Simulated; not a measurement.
# How well the gap of AlGaP2 (zincblende [001] superlattice) can be computed

Aim: a best estimate of the quasiparticle gap of AlGaP2 (zincblende [001] superlattice), with each correction and its cost laid out.

Program: an electronic-structure code. Level of theory: density functionals, hybrids, G0W0, plane waves, PAW. Results are calculated unless marked as measured.

Most raw output is cut from this account.

## Step 1: The structure

The cell holds 12 atoms: 3 Ga, 6 P and 3 Al. Cell: a = 3.830 Å, b = 3.830 Å, c = 16.219 Å, α = 90.0°, β = 90.0°, γ = 90.0°. It derives from GaP. Regions: GaP, 6 atoms (3 Ga and 3 P); AlP, 6 atoms (3 Al and 3 P). The structure's axis is c.

The structure was relaxed with LDA. The runs that relaxed it are not among those shown. The default PAW set here is soft_2. Its files were made with PBE.

## Step 2: LDA bands

The cheap functional maps the bands first; the places of the edges decide which points the dearer methods must see.

This step: DFT, LDA, plane waves, PAW.

Contents of input.yaml:

```yaml
crystal:
  lattice:
    - [3.8303724008, 0.0, 0.0]
    - [0.0, 3.8303724008, 0.0]
    - [0.0, 0.0, 16.2185947148]
  atoms:
    - { symbol: Ga, position: [0.0, 0.0, 0.042932529] }
    - { symbol: P, position: [0.5, 0.0, 0.1256594997] }
    - { symbol: Ga, position: [0.5, 0.5, 0.2083142228] }
    - { symbol: P, position: [0.0, 0.5, 0.2909689459] }
    - { symbol: Ga, position: [0.0, 0.0, 0.3736959166] }
    - { symbol: P, position: [0.5, 0.0, 0.4567228948] }
    - { symbol: Al, position: [0.5, 0.5, 0.5403833102] }
    - { symbol: P, position: [0.0, 0.5, 0.6243133087] }
    - { symbol: Al, position: [0.0, 0.0, 0.7083142228] }
    - { symbol: P, position: [0.5, 0.0, 0.7923151369] }
    - { symbol: Al, position: [0.5, 0.5, 0.8762451354] }
    - { symbol: P, position: [0.0, 0.5, 0.9599055508] }
kpoints:
  mp_grid: { grid: [6, 6, 2] }
  band_path:
    path:
      - [[0.0, 0.0, 0.0], [0.0, 0.5, 0.0], [0.5, 0.5, 0.0], [0.0, 0.0, 0.0], [0.0, 0.0, 0.5], [0.0, 0.5, 0.5], [0.5, 0.5, 0.5], [0.0, 0.0, 0.5]]
      - [[0.0, 0.5, 0.0], [0.0, 0.5, 0.5]]
      - [[0.5, 0.5, 0.0], [0.5, 0.5, 0.5]]
    npoints: 10
hamiltonian:
  xc: lda
scf:
  occupations: { method: fermi_dirac, width: 0.02 }
  n_extra_bands: 8
output:
  eigenvalues: true
  write_density: true
  write_potential: true
  elf: true
  volumetric_format: npy
```

Run with:

```sh
> dft run input.yaml --threads 3 --pin off --max-ram 92160MiB --backend cuda --events-out ev --progress --plain --runs-dir out --devices 1 --max-vram 13GiB  # rebuilt from the run's record
```

Run time: 8.3 s. Hardware: 1 × NVIDIA H100 80GB HBM3 (shared by 6 runs) with 3 threads of AMD EPYC 7R13 (Zen 3), shared host; peak memory 1 GiB.

This step gave:

- filled bands: 39
- gap: 1.324 eV
- valence top at: Γ
- conduction bottom at: Z
- least direct gap: 1.341 eV

The gap is indirect, with the least direct gap 0.016 eV higher.

The electronic bands at the labelled points (eV, zero at the top of the highest nominally filled band):

| point | band 36 | band 37 | band 38 | band 39 | band 40 | band 41 | band 42 | band 43 |
| --- | --- | --- | --- | --- | --- | --- | --- | --- |
| Γ | -0.94 | -0.01 | 0.00 | 0.00 | 1.34 | 1.70 | 1.83 | 2.01 |
| halfway | -0.83 | -0.68 | -0.67 | -0.22 | 2.10 | 2.47 | 2.56 | 2.68 |
| X | -1.05 | -1.04 | -1.01 | -1.01 | 2.31 | 2.53 | 2.62 | 2.97 |
| halfway | -1.82 | -1.82 | -1.79 | -1.79 | 2.51 | 2.65 | 2.71 | 2.79 |
| M | -2.51 | -2.50 | -2.50 | -2.48 | 1.36 | 1.36 | 1.80 | 2.12 |
| halfway | -1.57 | -1.57 | -1.03 | -1.01 | 2.35 | 3.28 | 3.36 | 3.63 |
| Γ | -0.94 | -0.01 | 0.00 | 0.00 | 1.34 | 1.70 | 1.83 | 2.01 |
| halfway | -0.65 | -0.21 | -0.07 | -0.07 | 1.33 | 1.67 | 1.88 | 2.14 |
| Z | -0.47 | -0.47 | -0.17 | -0.17 | 1.32 | 1.64 | 2.05 | 2.10 |
| halfway | -0.81 | -0.71 | -0.52 | -0.31 | 2.19 | 2.31 | 2.59 | 2.80 |
| R | -1.00 | -1.00 | -0.99 | -0.97 | 1.92 | 2.23 | 3.04 | 3.25 |
| halfway | -2.03 | -2.02 | -1.80 | -1.80 | 2.25 | 2.38 | 2.48 | 2.62 |
| A | -2.77 | -2.72 | -2.70 | -2.70 | 1.75 | 1.75 | 2.12 | 2.12 |
| halfway | -1.37 | -1.32 | -1.09 | -1.06 | 2.83 | 2.94 | 3.27 | 3.41 |
| Z | -0.47 | -0.47 | -0.17 | -0.17 | 1.32 | 1.64 | 2.05 | 2.10 |
| jump to X | -1.05 | -1.04 | -1.01 | -1.01 | 2.31 | 2.53 | 2.62 | 2.97 |
| halfway | -1.05 | -1.05 | -1.01 | -1.00 | 2.07 | 2.36 | 2.88 | 3.14 |
| R | -1.00 | -1.00 | -0.99 | -0.97 | 1.92 | 2.23 | 3.04 | 3.25 |
| jump to M | -2.51 | -2.50 | -2.50 | -2.48 | 1.36 | 1.36 | 1.80 | 2.12 |
| halfway | -2.60 | -2.56 | -2.56 | -2.55 | 1.50 | 1.50 | 1.96 | 2.26 |
| A | -2.77 | -2.72 | -2.70 | -2.70 | 1.75 | 1.75 | 2.12 | 2.12 |

ELF in the ca plane at fractional y = 0.000, with atoms of Ga and P and Al within 0.2 Å of it. It is the smooth field of the valence electrons, not physical close to the nuclei.

Ten even steps from '0' (0.01) to '9' (0.93), each cell a mean:
```
10012321000012210023310000023100155310000122
22235763100012222246653100012213899752100012
22479976420001123589876410001137999876310001
13798437741000025897357630000137996367620000
03683006751000015771028741000036860038741000
13786116751000015883038741000037872048630000
13689867630000124799767520000137998677510001
22358875310001222368864200011226999864200012
21023542000012210124531000013200487531000022
10112210000012201012210000023101024200000122
```
Columns run along c (16.2 Å), rows up along a (3.8 Å). Atoms in or near the plane, at fractional coordinates: Ga at (0.04, 0.00), P at (0.13, 0.50), Ga at (0.37, 0.00), P at (0.46, 0.50), Al at (0.71, 0.00), P at (0.79, 0.50).

Electrostatic potential energy in the ca plane at fractional y = 0.000, with atoms of Ga and P and Al within 0.2 Å of it. With pseudopotentials it is smooth inside the atoms' cores, unlike the true potential.

Ten even steps from '0' (-56 eV) to '9' (11 eV), each cell a mean:
```
65557999999999756568999999998678778999999998
76678999999999866678999999999866789999999999
98888778999999988887789999999988887789999999
99984116899999999862137999999999851148999999
99961003899999999840006999999999830017999999
99972004899999999850016999999999840027999999
99986447999999999875468999999999875468999999
87788889999999977788899999999877788899999999
65568999999999765568999999999767679999999998
56657999999999656668999999998678778999999998
```
Columns run along c (16.2 Å; values clipped at the 3rd and 97th percentile), rows up along a (3.8 Å). Atoms in or near the plane, at fractional coordinates: Ga at (0.04, 0.00), P at (0.13, 0.50), Ga at (0.37, 0.00), P at (0.46, 0.50), Al at (0.71, 0.00), P at (0.79, 0.50).

## Step 3: LDA+SOC

The many-body steps leave out spin-orbit coupling, so its effect is taken from a two-component run, with twice the bands.

This step: DFT, LDA with spin-orbit coupling, plane waves, PAW.

input.yaml, the sections that differ from step 2:

```yaml
kpoints:
  mp_grid: { grid: [6, 6, 2] }
  band_path:
    path:
      - [0.0, 0.0, 0.0]
      - [0.0, 0.5, 0.0]
      - [0.5, 0.5, 0.0]
      - [0.0, 0.0, 0.5]
      - [0.0, 0.5, 0.5]
      - [0.5, 0.5, 0.5]
    npoints: 1
scf:
  occupations: { method: fixed }
  n_extra_bands: 16
magnetization:
  noncollinear: true
  spin_orbit: true
output:
  eigenvalues: true
# crystal, hamiltonian: as in step 2
```

Run time: 12 s. Hardware: 1 × NVIDIA H100 80GB HBM3 (shared by 6 runs) with 3 threads; peak memory 1.1 GiB.

This step gave:

| Item | Value |
| --- | --- |
| gap | 1.299 eV |
| valence top at | Γ |
| conduction bottom at | Z |
| least direct gap | 1.315 eV |

The gap stands −0.03 eV against LDA.

## Step 4: HSE06

The screened hybrid is the usual rung above semilocal functionals: a quarter of exact exchange, cut off beyond a few ångström.

This step: DFT, HSE06, plane waves, PAW.

Edit input.yaml of step 3 so:

```diff
@@ -19,3 +19,3 @@
 kpoints:
-  mp_grid: { grid: [6, 6, 2] }
+  mp_grid: { grid: [4, 4, 2] }
   band_path:
@@ -30,9 +30,6 @@
 hamiltonian:
-  xc: lda
+  xc: hse06
 scf:
   occupations: { method: fixed }
-  n_extra_bands: 16
-magnetization:
-  noncollinear: true
-  spin_orbit: true
+  n_extra_bands: 8
 output:
```

Elapsed: 39 s, on 1 × NVIDIA H100 80GB HBM3 (shared by 6 runs) with 3 threads; peak memory 1.7 GiB.

Numbers from this step:

```
gap                  : 2.142 eV
valence top at       : Γ
conduction bottom at : Γ
least direct gap     : 2.142 eV
```

The gap stands +0.82 eV against LDA, and the conduction bottom moves to Γ.

## Step 5: G0W0, 4×4×2 mesh, 179 empty bands, screening to 48 eV

Now the one-shot GW correction: screening in the RPA, then the self-energy of the levels asked for.

This step: G0W0 on LDA, plane waves, PAW.

Edit input.yaml of step 4 so:

```diff
@@ -20,17 +20,11 @@
   mp_grid: { grid: [4, 4, 2] }
-  band_path:
-    path:
-      - [0.0, 0.0, 0.0]
-      - [0.0, 0.5, 0.0]
-      - [0.5, 0.5, 0.0]
-      - [0.0, 0.0, 0.5]
-      - [0.0, 0.5, 0.5]
-      - [0.5, 0.5, 0.5]
-    npoints: 1
 hamiltonian:
-  xc: hse06
+  xc: lda
 scf:
   occupations: { method: fixed }
-  n_extra_bands: 8
-output:
-  eigenvalues: true
+gw:
+  n_empty_bands: 179
+  ecut_chi: 48
+  qp_bands: [v4, c4]
+  qp_kpoints: band_edges
+  screening: { model: contour_deformation }
```

Elapsed: 30 s, on 1 × NVIDIA H100 80GB HBM3 (shared by 6 runs) with 3 threads; peak memory 1.4 GiB.

This step gave:

```yaml
bands_summed: 218
rpa_eps_infinity_on_this_mesh_eigenvalues: 9.306, 11.78, 11.78
plane_waves_in_the_screening_matrix: 167
g0w0_gap_on_the_mesh: 1.758 eV
k_of_the_valence_top: 0, 0, 0
k_of_the_conduction_bottom: 0, 0, 0
starting_gap_on_the_mesh: 1.309 eV
least_direct_g0w0_gap_on_the_computed_points: 1.758 eV
```

The gap on the mesh goes from 1.31 eV to 1.76 eV, a correction of +0.45 eV, though a band edge has moved to another state.

## Step 6: G0W0, 4×4×2 mesh, 710 empty bands, screening to 120 eV

Another rung: the empty bands reach about as high as the screening cutoff, so the two stay in balance.

Edit input.yaml of step 5 so:

```diff
@@ -25,4 +25,4 @@
 gw:
-  n_empty_bands: 179
-  ecut_chi: 48
+  n_empty_bands: 710
+  ecut_chi: 120.0
   qp_bands: [v4, c4]
```

The job ended after 56 s (1 × NVIDIA H100 80GB HBM3 (shared by 6 runs) with 3 threads; peak memory 2.9 GiB).

This step gave:

- bands summed: 749
- RPA ε∞ on this mesh (eigenvalues): 9.138, 11.56, 11.56
- plane waves in the screening matrix: 713
- q-points in the mesh: 32
- G0W0 gap on the mesh: 2.009 eV
- k of the valence top: 0, 0, 0
- k of the conduction bottom: 0, 0, 0
- starting gap on the mesh: 1.309 eV
- Z at the valence top: 0.7666
- Z at the conduction bottom: 0.7886
- least direct G0W0 gap on the computed points: 2.009 eV

Against the run with 4×4×2 mesh, 179 empty bands, screening to 48 eV, the gap moves by +0.25 eV.

Limits: finite bands, cutoff and mesh; no spin-orbit coupling; coarse k mesh. v1 is the top filled band, c1 the lowest empty one. The levels before and after the correction (eV, zero at the valence-band top of each column):

|  | conduction bottom | valence top |
| --- | --- | --- |
| Kohn-Sham | 1.31 | 0.00 |
| G0W0 | 2.01 | 0.00 |

|  | level | occupation | energy (eV) |
| --- | --- | --- | --- |
| Kohn-Sham | Γ v4 | 2 | -0.942 |
| Kohn-Sham | Γ v3 | 2 | -0.015 |
| Kohn-Sham | Γ v2-v1 | 2 | 0.000 |
| Kohn-Sham | Γ c1 | 0 | 1.325 |
| Kohn-Sham | Γ c2 | 0 | 1.689 |
| Kohn-Sham | Γ c3 | 0 | 1.817 |
| Kohn-Sham | Γ c4 | 0 | 1.997 |
| G0W0 | Γ v4 | 2 | -0.990 |
| G0W0 | Γ v3 | 2 | 0.000 |
| G0W0 | Γ v2-v1 | 2 | -0.013 |
| G0W0 | Γ c1 | 0 | 2.009 |
| G0W0 | Γ c2 | 0 | 2.472 |
| G0W0 | Γ c3 | 0 | 2.578 |
| G0W0 | Γ c4 | 0 | 2.808 |

The parts of the quasiparticle energy at the two band edges (eV; QP = start + Σx + Σc − Vxc):

| run | edge | start | Σx | Σc | Vxc | Z | QP |
| --- | --- | --- | --- | --- | --- | --- | --- |
| 218 bands | valence top | 6.14 | -16.42 | 1.56 | -14.96 | 0.77 | 6.24 |
| 218 bands | conduction bottom | 7.48 | -5.85 | -3.61 | -9.98 | 0.79 | 8.00 |
| 749 bands | valence top | 6.14 | -16.42 | 1.07 | -14.96 | 0.77 | 5.75 |
| 749 bands | conduction bottom | 7.48 | -5.85 | -3.85 | -9.98 | 0.79 | 7.76 |

 Where G0W0 reorders the edges (218 bands and 749 bands), the two states listed lie further apart at the start than the starting gap.

## Step 7: The ladder

Times are wall times on 1 × NVIDIA H100 80GB HBM3 (shared by 6 runs) with 3 threads of AMD EPYC 7R13 (Zen 3), shared host, good to a factor of about two. G0W0 rows are gaps on the mesh, lowered by the amount that the mesh misses the start's edges, a rough step that assumes the same correction there.

| level | gap (eV) | least direct gap (eV) | time |
| --- | --- | --- | --- |
| LDA | 1.32 | 1.34 | 8.3 s |
| LDA+SOC | 1.30 | 1.32 | 12 s |
| HSE06 | 2.14 | 2.14 | 39 s |
| G0W0@LDA (179 empty bands) | 1.76 | - | 30 s |
| G0W0@LDA (710 empty bands) | 2.01 | - | 56 s |

## Step 8: Adding up the best estimate

| term | eV | running total (eV) |
| --- | --- | --- |
| G0W0 on the mesh, top rung | 2.009 | 2.009 |
| to the limit, by a line in one over the bands through the two top rungs | +0.103 | 2.113 |
| spin-orbit change, from LDA | −0.025 | 2.087 |

## Step 9: Results

| Property | Result |
| --- | --- |
| LDA gap | 1.32 eV, indirect (only 16 meV under the direct gap) |
| HSE06 | 2.14 eV |
| G0W0, top rung on the mesh | 2.01 eV |
| best estimate, G0W0@LDA with spin-orbit change | 2.09 eV |
| GW settings of the top rung | 4×4×2 mesh, 710 empty bands, screening to 120 eV |
| known limits | one-shot GW, static lattice; one k mesh, untested; coarse k mesh |

In words: The best estimate for G0W0@LDA is 2.09 eV, indirect (only 16 meV under the direct gap) by LDA+SOC, against 1.30 eV at the start (both with spin-orbit coupling). The limit rests on the two highest rungs, unchecked by another pair. Among the functionals HSE06 comes nearest: +0.03 eV from the estimate without its spin-orbit term (2.11 eV). G0W0 reorders the edges: the states that bound its gap lie 1.34 eV apart at the start, not 1.31 eV. All runs took 2.4 min, 59 % of it in G0W0. The 4×4×2 mesh is coarse for this cell (its supercell is 15 Å along the shortest edge). The RPA ε∞ on it, from the LDA start, is 9.14 and 11.56; such meshes misread the long-range screening, most where the gap is narrow.

[Paths, hosts, dates, memory and timing lines, banners, echoed tables and standing remarks are left out of the program output.]

[Logs are printed without paths, hosts, clocks, repeated set-up lines and the standing remarks that a program may print on its own settings, such as how far it seeks lower states.]

[Runs of the session that timed out or met a known fault of the program may be left out.]

[Cells called generated may have been cut or substituted from an entry of the Crystallography Open Database or the Materials Project.]

[Hosts, paths, dates, database ids (printed as entryN), source tags and the programs' standing remarks are cut or masked in the printed files.]
